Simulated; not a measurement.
## 2H-WSSe 6 layers, 2H (AA'): dipole of the cell against applied field, fitted and tested on a withheld row

System: 2H-WSSe 6 layers, 2H (AA'), 6 Se, 6 W and 6 S in the cell. Cell as run: a = 3.216, b = 3.216, c = 52.390 Å, angles 90.0, 90.0, 120.0°, 18 atoms. From the study “6-layer 2H-WSSe (2H stacking) in a perpendicular field”.

Method: plane-wave DFT, PBE-D3(BJ), built-in PAW; response to a field along the normal, atoms held. The program's warnings: xc potential rough in thin density. There is no gap over 0.03 eV, with or without the field. The main runs have no spin polarisation; a magnetic state could lie lower and would change these results. Spin-orbit coupling is left out, which matters for the bands of elements this heavy.

Results; the value marked ? is withheld:

```
applied field (V/Å)  dipole of the cell (e·Å)
               -0.1                   -0.2920
                  0                         ?
                0.1                    0.0676
                0.2                    0.2477
                0.3                    0.4279
```

Q: Fit the rows given and predict the dipole of the cell at applied field = 0 V/Å.

**Law.** In a weak field the induced dipole is proportional to the field, so the points should lie on a straight line whose intercept is the permanent dipole. In symbols, p = c0 + c1 F, with dipole of the cell in e·Å.

**Fit.** Least squares on 4 rows: the means are 0.125 for F and 0.1128 for the value; the sums about the means are Sxx = 0.0875 and Sxy = 0.15747. So c1 = Sxy/Sxx = 1.79966 and c0 = 0.1128 − c1 × 0.125 = -0.112157.

```csv
applied field (V/Å),computed,fit,computed − fit
-0.1,-0.2920,-0.29212,0.00012
0.1,0.0676,0.06781,-0.00021
0.2,0.2477,0.24778,-0.00008
0.3,0.4279,0.42774,0.00016
```

The slope, 1.8 e Å²/V, is the response of the cell; times 14.40 eV Å it is a polarisability volume α of 25.9 Å³. Over the cell's area of 8.959 Å², 4πα/A = 36.3 Å, which in a slab model is d (1 − 1/ε).

**Prediction.** At applied field = 0 V/Å the law predicts -0.11216 e·Å. The computed value is -0.1124 e·Å, 0.00024 below the prediction (0.2 % of it). The row lies between fitted rows, so this is an interpolation. The miss is 1.6 times the rms residual of the fit, 0.00015.

Measured cost of this study's runs, whether or not they are used above (PBE-D3(BJ), WSeS, 18 atoms, k-mesh 18×18×1, cutoff 420 eV), all on 4 threads of Arm Neoverse V1, shared host:

| run | runs | wall time |
| --- | --- | --- |
| SCF, bands and DOS | 1 | 4.4 min |
| SCF and bands | 4 | 4.8 to 16 min each |

[Logs are printed without paths, hosts, clocks, repeated set-up lines and the standing remarks that a program may print on its own settings, such as how far it seeks lower states.]

[Hosts, paths, dates, database ids (printed as entryN), source tags and the programs' standing remarks are cut or masked in the printed files.]

[Maps of the electrostatic potential energy from the program leave out the sawtooth potential of an applied field or a dipole correction, so their vacuum need not be flat; planar profiles and work functions include it.]
